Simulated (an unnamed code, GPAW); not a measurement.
# Cutoff, mesh and smearing for 1T-NiO2 bilayer, AA

Wanted: a convergence study on the slab 1T-NiO2 bilayer, AA. Where a layer proves gapped, the work function hangs on where the smearing puts the Fermi level, and the band edges take its place.

Program: GPAW 26.7.0 and the unnamed code. Level of theory: unnamed-code plane waves; layer without images along its normal, relaxation of atoms and in-plane cell, with D3(BJ) dispersion, in the first sound run; inputs show where later runs differ. Results are calculated unless marked as measured.

### Step 1. Set-up

The cell holds 6 atoms: 4 O and 2 Ni. Cell: a = 2.590 Å, b = 2.590 Å, c = 20.880 Å, α = 90.0°, β = 90.0°, γ = 120.0°. Regions: layer 1: 1T-NiO2, 3 atoms (2 O and 1 Ni); layer 2: 1T-NiO2, 3 atoms (2 O and 1 Ni). Vacuum lies along c.

### Step 2. Relaxing the atoms

The atoms are relaxed first, since the surface dipole, and with it the work function, follows the positions of the outer layers.

input.yaml

```yaml
crystal:
  lattice:
    - [2.589848, 0.0, 0.0]
    - [-1.294924, 2.2428741599, 0.0]
    - [0.0, 0.0, 20.8796383986]
  atoms:
    - { symbol: O, position: [0.6666666667, 0.3333333333, 0.3352548481] }
    - { symbol: Ni, position: [0.0, 0.0, 0.3829046004] }
    - { symbol: O, position: [0.3333333333, 0.6666666667, 0.4305543529] }
    - { symbol: O, position: [0.6666666667, 0.3333333333, 0.5694456471] }
    - { symbol: Ni, position: [0.0, 0.0, 0.6170953996] }
    - { symbol: O, position: [0.3333333333, 0.6666666667, 0.6647451519] }
  periodic: [true, true, false]
kpoints:
  mp_grid: { grid: [12, 12, 1] }
hamiltonian:
  xc: pbe
  dispersion: d3bj
scf:
  occupations: { method: fermi_dirac, width: 0.05 }
relax:
  f_tol: 0.01
  max_steps: 90
  cell: {}
```

Run with:

```bash
> dft run input.yaml --threads 4 --pin off --max-ram 8192MiB --backend cpu --events-out ev --progress --plain --runs-dir out
```

Numbers of over 12 decimals in the logs are rounded to 6 here.

What it wrote:

```text
Warning: crystal.periodic: the lattice vector that does not repeat stood 0.000° off the slab's normal, 20.880 Å along it as the deck builds it. The run solves the slab on a vector along the normal, 37.559 Å long, with every atom where it was (on the deck's vector they left 14.00 Å outside them, and the widest stretch free of ions among them is 2.90 Å). A fractional position that the run reports is one of the run's ce [...]
crystal.periodic: the lattice vector that does not repeat stood 0.000° off the slab's normal, 20.880 Å along it as the deck builds it. The run solves the slab on a vector along the normal, 37.559 Å long, with every atom where it was (on the deck's vector they left 14.00 Å outside them, and the widest stretch free of ions among them is 2.90 Å). A fractional position that the run reports is one of the run's cell, which [...]
Engine: dft, x86_64-unknown-linux-gnu
Pseudopotentials: kind: paw
Pseudopotential: O, paw, valence charge 6, recommended cutoff 420 eV (normal), O.paw
Pseudopotential: Ni, paw, valence charge 18, recommended cutoff 420 eV (normal), Ni.paw
Functional definition: PBE
  parameter kappa = 0.804
  parameter beta = 0.066725
  exchange = pbe_x(kappa = kappa, mu = beta*pi^2/3)
  correlation = pbe_c(beta = beta)
Crystal: 6 atoms, lattice volume = 218.171 Å³
Basis set: ecut = 420 eV, 4379 PW (Γ), exchange–correlation on 36×36×512 points (8 copies of the dense FFT grid, shifted against one another)
Bands: 36, of which v1, the nominal top of the filled ones, is band 30 counted from 1 (29 counted from 0)
Symmetry: 12 space group operations
Space group: P-3m1 (ITA 164), of the structure as read, at distance tolerance 6.0e-5 Å
k-points: 19 of 144
Non-local potential: O, projectors of the file, l = 0: 2, l = 1: 2, l = 2: 1
Non-local potential: Ni, projectors of the file, l = 0: 3, l = 1: 2, l = 2: 3, l = 3: 1
PAW form: soft (Blöchl's): semilocal exchange-correlation on the pseudo side does not see the compensation charge
PAW one-centre angular grid: O, 110 points (default); XC on 64 Gauss nodes
PAW one-centre angular grid: Ni, 590 points (default); XC on 64 Gauss nodes
Initial density: superposition of atomic densities (neutral atoms: chi_scale 0, normalization atom), corrected by the library's trained network
Initial wavefunctions: pseudopotential atomic-orbital guess
Functional: x = pbe(κ = 0.804, μ = 0.219515), c = pbe(β = 0.066725)
SCF iter   1: F=—  HF=-13943.043874 eV  |F-HF|=—  |Δ(HF+E_count)|=         —  Δρ=7.44e-3  dr2=8.26e-2  ethr=1.77e-3  ⟨swp⟩=15.1  Hψ=4945  notcnv=0
preconditioner: auto → Resta (q_TF=auto, 2.200 Å⁻¹)  ε∞=3.2  [insulator: Δε(μ)=1.622 eV  Ē_g=11.362 eV  σ=0.050 eV  W_gap=1.00  n_scr=26 (ndim 8)  ℏωp=16.7 eV  f_vac=0.747  D(μ)=0.00/eV (n_scr^D=0)  ε∞_Penn≈3.2  vacuum switching on, ρ_ref=9.4e-3 e/Å³]
SCF iter   2: F=—  HF=-13943.067313 eV  |F-HF|=—  |Δ(HF+E_count)|=   2.34e-2  Δρ=1.22e-2  dr2=2.88e-1  ethr=1.38e-4  ⟨swp⟩=4.0  Hψ=1910  notcnv=0  defer=10
SCF iter   3: F=—  HF=-13943.037432 eV  |F-HF|=—  |Δ(HF+E_count)|=   2.99e-2  Δρ=2.63e-3  dr2=1.63e-2  ethr=1.38e-4  ⟨swp⟩=3.4  Hψ=1464  notcnv=0  defer=10
SCF iter   4: F=—  HF=-13943.038448 eV  |F-HF|=—  |Δ(HF+E_count)|=   1.02e-3  Δρ=2.59e-3  dr2=2.17e-2  ethr=2.72e-5  ⟨swp⟩=3.1  Hψ=1321  notcnv=0  defer=10
SCF iter   5: F=—  HF=-13943.036594 eV  |F-HF|=—  |Δ(HF+E_count)|=   1.85e-3  Δρ=3.60e-4  dr2=1.53e-4  ethr=2.72e-5  ⟨swp⟩=2.4  Hψ=840  notcnv=0  defer=10
SCF iter   6: F=—  HF=-13943.036853 eV  |F-HF|=—  |Δ(HF+E_count)|=   2.59e-4  Δρ=5.28e-4  dr2=5.00e-4  ethr=2.55e-7  ⟨swp⟩=4.1  Hψ=1945  notcnv=0  defer=10
SCF iter   7: F=—  HF=-13943.036808 eV  |F-HF|=—  |Δ(HF+E_count)|=   4.46e-5  Δρ=6.16e-5  dr2=1.04e-5  ethr=2.55e-7  ⟨swp⟩=3.3  Hψ=1443  notcnv=0  defer=10
SCF iter   8: F=—  HF=-13943.036909 eV  |F-HF|=—  |Δ(HF+E_count)|=   1.01e-4  Δρ=3.21e-5  dr2=3.03e-6  ethr=1.73e-8  ⟨swp⟩=2.9  Hψ=1315  notcnv=0  defer=10
SCF iter   9: F=-13943.036910 eV  HF=-13943.036910 eV  |F-HF|=4.57e-9  |Δ(HF+E_count)|=   2.96e-7  Δρ=4.35e-6  dr2=5.96e-8  ethr=1.67e-10  ⟨swp⟩=7.0  Hψ=4347  notcnv=0
SCF 1 converged in 9 iterations: F = -13943.036910 eV  dr2 = 5.96e-8
  greatest PAW one-centre occupation: 1.000 electrons in one spin orbital (limit 2), on the Ni atom at site 4 (counted from 0), in its partial waves of l = 0
relax step   1: F+E_penalty+E_count = -13943.03690973 eV  Δ(F+E_penalty+E_count) = +0.000e0 eV  max|allowed force component| = 1.323e0 eV/Å  Δτ_max = 0.0000 Å  P = +47.420 N/m  Ω = 218.171 Å³  fix = [c, alpha, beta]  reactions: c +0.000 N/m  (9 SCF iters, dr2 threshold 1.00e-7 eV, accepted)
Crystal: 6 atoms, lattice volume = 233.851 Å³
Basis set: ecut = 420 eV, 4643 PW (Γ), exchange–correlation on 36×36×512 points (8 copies of the dense FFT grid, shifted against one another)
Initial density: handed on by an earlier stage of this run
Initial wavefunctions: those handed on with the density
iter 1 solved again at ethr=1.09e-3 eV; its pass at ethr=3.10e-3 eV (dr2=6.53e-1 eV) is discarded
SCF iter   1: F=—  HF=-13943.357656 eV  |F-HF|=—  |Δ(HF+E_count)|=         —  Δρ=3.80e-2  dr2=6.49e-1  ethr=1.09e-3  ⟨swp⟩=1.8  Hψ=4999  notcnv=0
preconditioner: auto → Resta (q_TF=auto, 2.175 Å⁻¹)  ε∞=3.2  [insulator: Δε(μ)=1.349 eV  Ē_g=10.920 eV  σ=0.050 eV  W_gap=1.00  n_scr=26 (ndim 8)  ℏωp=16.1 eV  f_vac=0.760  D(μ)=0.00/eV (n_scr^D=0)  ε∞_Penn≈3.2  vacuum switching on, ρ_ref=8.6e-3 e/Å³]
SCF iter   2: F=—  HF=-13943.850304 eV  |F-HF|=—  |Δ(HF+E_count)|=   4.93e-1  Δρ=2.74e-2  dr2=1.83e0  ethr=1.08e-3  ⟨swp⟩=3.6  Hψ=1330  notcnv=0  defer=1  recentre
SCF iter   3: F=—  HF=-13943.695111 eV  |F-HF|=—  |Δ(HF+E_count)|=   1.55e-1  Δρ=2.42e-2  dr2=4.97e-1  ethr=1.08e-3  ⟨swp⟩=4.8  Hψ=1622  notcnv=0  defer=1
SCF iter   4: F=—  HF=-13943.777949 eV  |F-HF|=—  |Δ(HF+E_count)|=   8.28e-2  Δρ=1.28e-2  dr2=4.74e-2  ethr=8.28e-4  ⟨swp⟩=2.5  Hψ=971  notcnv=0  defer=4
SCF iter   5: F=—  HF=-13943.836899 eV  |F-HF|=—  |Δ(HF+E_count)|=   5.90e-2  Δρ=1.58e-3  dr2=3.74e-3  ethr=7.90e-5  ⟨swp⟩=4.5  Hψ=1720  notcnv=0  defer=4
SCF iter   6: F=—  HF=-13943.836488 eV  |F-HF|=—  |Δ(HF+E_count)|=   4.11e-4  Δρ=5.76e-4  dr2=1.13e-3  ethr=6.24e-6  ⟨swp⟩=3.3  Hψ=1489  notcnv=0  defer=4
SCF iter   7: F=—  HF=-13943.836463 eV  |F-HF|=—  |Δ(HF+E_count)|=   2.46e-5  Δρ=2.52e-4  dr2=2.00e-4  ethr=1.89e-6  ⟨swp⟩=2.5  Hψ=1113  notcnv=0  defer=4
SCF iter   8: F=—  HF=-13943.836541 eV  |F-HF|=—  |Δ(HF+E_count)|=   7.80e-5  Δρ=7.57e-5  dr2=8.83e-6  ethr=3.33e-7  ⟨swp⟩=2.7  Hψ=1196  notcnv=0  defer=4
[...]
[... from here on, the SCF cycles and remarks between the steps are left out ...]
relax step   4: F+E_penalty+E_count = -13944.12134014 eV  Δ(F+E_penalty+E_count) = -1.074e-3 eV  max|allowed force component| = 1.243e-1 eV/Å  Δτ_max = 0.0236 Å  P = +1.739 N/m  Ω = 249.510 Å³  energy of the carried Pulay correction = -4.477e-2 eV  fix = [c, alpha, beta]  reactions: c +0.000 N/m  (8 SCF iters, dr2 threshold 6.00e-7 eV, accepted)
relax step   5: F+E_penalty+E_count = -13944.12511666 eV  Δ(F+E_penalty+E_count) = -3.777e-3 eV  max|allowed force component| = 5.477e-3 eV/Å  Δτ_max = 0.0475 Å  P = +0.162 N/m  Ω = 252.074 Å³  energy of the carried Pulay correction = -4.816e-2 eV  fix = [c, alpha, beta]  reactions: c +0.000 N/m  (10 SCF iters, dr2 threshold 6.00e-7 eV, accepted)
relax step   6: F+E_penalty+E_count = -13944.12492799 eV  Δ(F+E_penalty+E_count) = +1.887e-4 eV  max|allowed force component| = 5.026e-3 eV/Å  Δτ_max = 0.0162 Å  P = -0.035 N/m  Ω = 252.248 Å³  energy of the carried Pulay correction = -4.839e-2 eV  fix = [c, alpha, beta]  reactions: c -0.000 N/m  (11 SCF iters, dr2 threshold 2.31e-8 eV, accepted)
relax step   7: F+E_penalty+E_count = -13944.25776673 eV  Δ(F+E_penalty+E_count) = -1.328e-1 eV  max|allowed force component| = 1.591e-2 eV/Å  Δτ_max = 0.0000 Å  P = +3.637 N/m  Ω = 252.248 Å³  fix = [c, alpha, beta]  reactions: c +0.000 N/m  stress off target by 3.64e0 N/m on what of the cell is left free  SCF on the basis re-selected at this cell (its energy is not comparable with the rows above)  (12 SCF iters)
relax step   8: F+E_penalty+E_count = -13944.26588714 eV  Δ(F+E_penalty+E_count) = -8.120e-3 eV  max|allowed force component| = 3.344e-3 eV/Å  Δτ_max = 0.0201 Å  P = +0.673 N/m  Ω = 256.161 Å³  energy of the carried Pulay correction = -5.679e-3 eV  fix = [c, alpha, beta]  reactions: c +0.000 N/m  (9 SCF iters, dr2 threshold 6.00e-7 eV, accepted)
relax step   9: F+E_penalty+E_count = -13944.26499012 eV  Δ(F+E_penalty+E_count) = +8.970e-4 eV  max|allowed force component| = 2.192e-3 eV/Å  Δτ_max = 0.0149 Å  P = -0.001 N/m  Ω = 257.142 Å³  energy of the carried Pulay correction = -7.215e-3 eV  fix = [c, alpha, beta]  reactions: c -0.000 N/m  (9 SCF iters, dr2 threshold 3.98e-7 eV, accepted)
relax step  10: F+E_penalty+E_count = -13944.27230704 eV  Δ(F+E_penalty+E_count) = -7.317e-3 eV  max|allowed force component| = 2.247e-3 eV/Å  Δτ_max = 0.0000 Å  P = +0.062 N/m  Ω = 257.142 Å³  fix = [c, alpha, beta]  reactions: c +0.000 N/m  stress off target by 6.23e-2 N/m on what of the cell is left free  SCF on the basis re-selected at this cell (its energy is not comparable with the rows above)  (9 SCF iters)
relax step  11: F+E_penalty+E_count = -13944.27217168 eV  Δ(F+E_penalty+E_count) = +1.354e-4 eV  max|allowed force component| = 6.353e-5 eV/Å  Δτ_max = 0.0013 Å  P = +0.001 N/m  Ω = 257.249 Å³  energy of the carried Pulay correction = -1.428e-4 eV  fix = [c, alpha, beta]  reactions: c +0.000 N/m  (8 SCF iters, dr2 threshold 3.41e-9 eV, accepted)
iter 1 solved again at ethr=1.28e-7 eV; its pass at ethr=3.10e-3 eV (dr2=7.68e-5 eV) is discarded
SCF iter   1: F=—  HF=-13944.272098 eV  |F-HF|=—  |Δ(HF+E_count)|=         —  Δρ=8.11e-6  dr2=7.42e-9  ethr=1.28e-7  ⟨swp⟩=6.2  Hψ=7580  notcnv=0
eigensolver tolerance schedule: the retry pair's looser diagonalisation over-reported the residual by 10345.74 of it (diagonalisation noise at 0.75 of the residual, at the tolerance the schedule requests for it); recorded, not acted on — ethr = c·dr2/N_el stays at c = 1.0e-1
preconditioner: auto → Resta (q_TF=auto, 2.141 Å⁻¹)  ε∞=3.2  [insulator: Δε(μ)=1.069 eV  Ē_g=10.349 eV  σ=0.050 eV  W_gap=1.00  n_scr=24 (ndim 8)  ℏωp=15.4 eV  f_vac=0.760  D(μ)=0.00/eV (n_scr^D=0)  ε∞_Penn≈3.2  vacuum switching on, ρ_ref=7.8e-3 e/Å³]
SCF iter   2: F=—  HF=-13944.272294 eV  |F-HF|=—  |Δ(HF+E_count)|=   1.96e-4  Δρ=4.26e-6  dr2=6.92e-9  ethr=1.24e-11  ⟨swp⟩=5.9  Hψ=2903  notcnv=0
SCF iter   3: F=—  HF=-13944.272307 eV  |F-HF|=—  |Δ(HF+E_count)|=   1.25e-5  Δρ=3.72e-6  dr2=1.61e-8  ethr=1.15e-11  ⟨swp⟩=3.8  Hψ=1683  notcnv=0  recentre
SCF iter   4: F=—  HF=-13944.272317 eV  |F-HF|=—  |Δ(HF+E_count)|=   1.07e-5  Δρ=8.82e-7  dr2=3.84e-10  ethr=1.15e-11  ⟨swp⟩=2.9  Hψ=1220  notcnv=0
SCF iter   5: F=—  HF=-13944.272320 eV  |F-HF|=—  |Δ(HF+E_count)|=   2.73e-6  Δρ=1.65e-7  dr2=4.86e-11  ethr=1.00e-12  ⟨swp⟩=3.8  Hψ=1559  notcnv=0
SCF iter   6: F=—  HF=-13944.272320 eV  |F-HF|=—  |Δ(HF+E_count)|=   1.74e-7  Δρ=1.74e-7  dr2=1.21e-10  ethr=1.00e-12  ⟨swp⟩=9.8  Hψ=4532  notcnv=0  recentre
SCF iter   7: F=-13944.272320 eV  HF=-13944.272320 eV  |F-HF|=7.70e-8  |Δ(HF+E_count)|=   5.32e-9  Δρ=6.24e-8  dr2=1.11e-11  ethr=1.00e-12  ⟨swp⟩=7.2  Hψ=4129  notcnv=0
SCF 12 converged in 7 iterations: F = -13944.272320 eV  dr2 = 1.11e-11
relax step  12: F+E_penalty+E_count = -13944.27232045 eV  Δ(F+E_penalty+E_count) = -1.488e-4 eV  max|allowed force component| = 7.563e-5 eV/Å  Δτ_max = 0.0000 Å  P = +0.002 N/m  Ω = 257.249 Å³  fix = [c, alpha, beta]  reactions: c +0.000 N/m  stress off target by 1.63e-3 N/m on what of the cell is left free  SCF on the basis re-selected at this cell (its energy is not comparable with the rows above)  (7 SCF iters)
basis re-selected at this cell: Δ(F+E_penalty+E_count) = -1.488e-4 eV, ΔP = +0.001 N/m vs the last step (what re-selecting the basis moved, of the pressure what is left beyond the Pulay correction that the steps carried, after the strain that the cell walked since its last selection, with what the two solves' SCF thresholds leave and, on support functions, any second-order correction that the steps lacked; it is no m [...]
SCF converged after 7 iterations
Free energy (F): -13944.272320 eV
Harris-Foulkes:  -13944.272320 eV  (|F-HF|=7.70e-8)
Internal energy: -13944.272315 eV  (E = F + TS)
E sigma→0 (E₀):  -13944.272318 eV
Entropy (-TS):   -0.000005 eV (-0.001 meV/atom)
Fermi energy:    -7.419496 eV
--- Per-component energies (eV) ---
  E_band       = -1918.851096
  E_kinetic    = 1246.619207
  E_local      = -329668.880156  (includes V_loc(G=0)·N_el)
  E_nonlocal   = 1444.155071
  E_hartree    = 163400.896438
  E_xc         = -461.874311
  E_vxc        = -591.518720  (∫ρ·V_xc dr)
  E_paw        = -3868.302631  (= ΣΔE_a)
  E_vpaw       = -1151.030389  (= ΣTr[D̂ρ^β])
  E_aug_tail   = 0.009612  (compensation charges beyond the density's cutoff)
  E_ewald      = 153963.882552
  E_disp       = -0.778098  (pairwise vdW)
  E_smearing   = -0.000005  (= −TS)
  E_closure    = 0.000000  (closes the sum)
  Σ components = -13944.272320   (vs F -13944.272320, Δ=0.00e0)
--- Forces (eV/Å), atoms counted from 1 ---
  atom   1  O      0.00000000     0.00000000    -0.00002378
  atom   2  Ni     0.00000000    -0.00000000     0.00002853
  atom   3  O      0.00000000    -0.00000000     0.00007563
  atom   4  O      0.00000000     0.00000000    -0.00007563
  atom   5  Ni     0.00000000     0.00000000    -0.00002853
  atom   6  O      0.00000000    -0.00000000     0.00002378
  max |Σ_I F_I| component: 3.24e-17 eV/Å
--- 2D stress c σ (N/m, compression-positive) ---
        0.001633      -0.000000      -0.000000
       -0.000000       0.001633      -0.000000
       -0.000000      -0.000000       0.000000
  P = ½ c Tr σ = 0.0016 N/m
--- Relaxed structure (9 steps of the walk, 9 accepted, 3 SCFs on fresh bases) ---
  F+E_penalty+E_count = -13944.27232045 eV   max|allowed force component| = 7.563e-5 eV/Å   (the final SCF, on the basis selected at the relaxed cell)
  cell:  # Å, volume = 257.2487 Å³
    - [2.812242, 0.0, 0]
    - [-1.406121, 2.435473, 0]
    - [0, 0, 37.559277]
  atoms:
    - { symbol: O, position: [0.666667, 0.333333, 0.193371] }
    - { symbol: Ni, position: [6.107004950206953e-18, 0, 0.218551] }
    - { symbol: O, position: [0.333333, 0.666667, 0.243634] }
    - { symbol: O, position: [0.666667, 0.333333, 0.312278] }
    - { symbol: Ni, position: [-6.107004950208829e-18, 0, 0.337361] }
    - { symbol: O, position: [0.333333, 0.666667, 0.362541] }
```

It took 24 s on 4 threads of Intel Xeon Platinum 8488C (Sapphire Rapids), shared host; peak memory 0.72 GiB.

This run has no spin polarisation, although Ni can carry a moment.

The steps of the relaxation:

```tsv
step	energy less that of the first step (eV)	largest force component (eV/Å)	volume (Å³)
1	0.0000	1.3231	218.17
2	-0.7996	0.6931	233.85
3	-1.0834	0.1973	250.05
4	-1.0844	0.1243	249.51
5	-1.0882	0.0055	252.07
6	-1.0880	0.0050	252.25
7*	-1.2209	0.0159	252.25
8	-1.2290	0.0033	256.16
9	-1.2281	0.0022	257.14
10*	-1.2354	0.0022	257.14
11	-1.2353	0.0001	257.25
12*	-1.2354	0.0001	257.25
```

Relaxation steps marked * repeat the geometry before them on a plane-wave basis chosen anew for their cell, so energy and pressure can jump there.

Forces are held to the 12 operations that the run works with; a distortion that breaks them can't arise in this run.

```tsv
cell as run	before	after	change
a (Å)	2.590	2.812	+8.6 %
b (Å)	2.590	2.812	+8.6 %
```

The atoms that moved most (Å, along periodic axes as changes of fractional coordinates times the final cell, across vacuum about the mean position):

```tsv
atom	dx	dy	dz	length
O6	0.000	0.000	-0.263	0.263
O1	0.000	0.000	0.263	0.263
Ni2	0.000	0.000	0.214	0.214
Ni5	0.000	0.000	-0.214	0.214
O3	0.000	0.000	0.161	0.161
O4	0.000	0.000	-0.161	0.161
```

The relaxed structure:

```xyz
6
Lattice="2.8122 0.0000 0.0000 -1.4061 2.4355 0.0000 0.0000 0.0000 37.5593" Properties=species:S:1:pos:R:3
O     1.4061    0.8118    7.2629
Ni    0.0000    0.0000    8.2086
O     0.0000    1.6236    9.1507
O     1.4061    0.8118   11.7289
Ni    0.0000    0.0000   12.6710
O     0.0000    1.6236   13.6168
```

This step gave:

* free energy: -13944.2723 eV
* gap by band count: 1.069 eV
* symmetry operations: 12

The relaxation lowered the energy of the cell by 1.24 eV.

[end of part 1 of 3]

[Logs are printed without paths, hosts, clocks, repeated set-up lines and the standing remarks that a program may print on its own settings, such as how far it seeks lower states.]

[Hosts, paths, dates, database ids (printed as entryN), source tags and the programs' standing remarks are cut or masked in the printed files.]
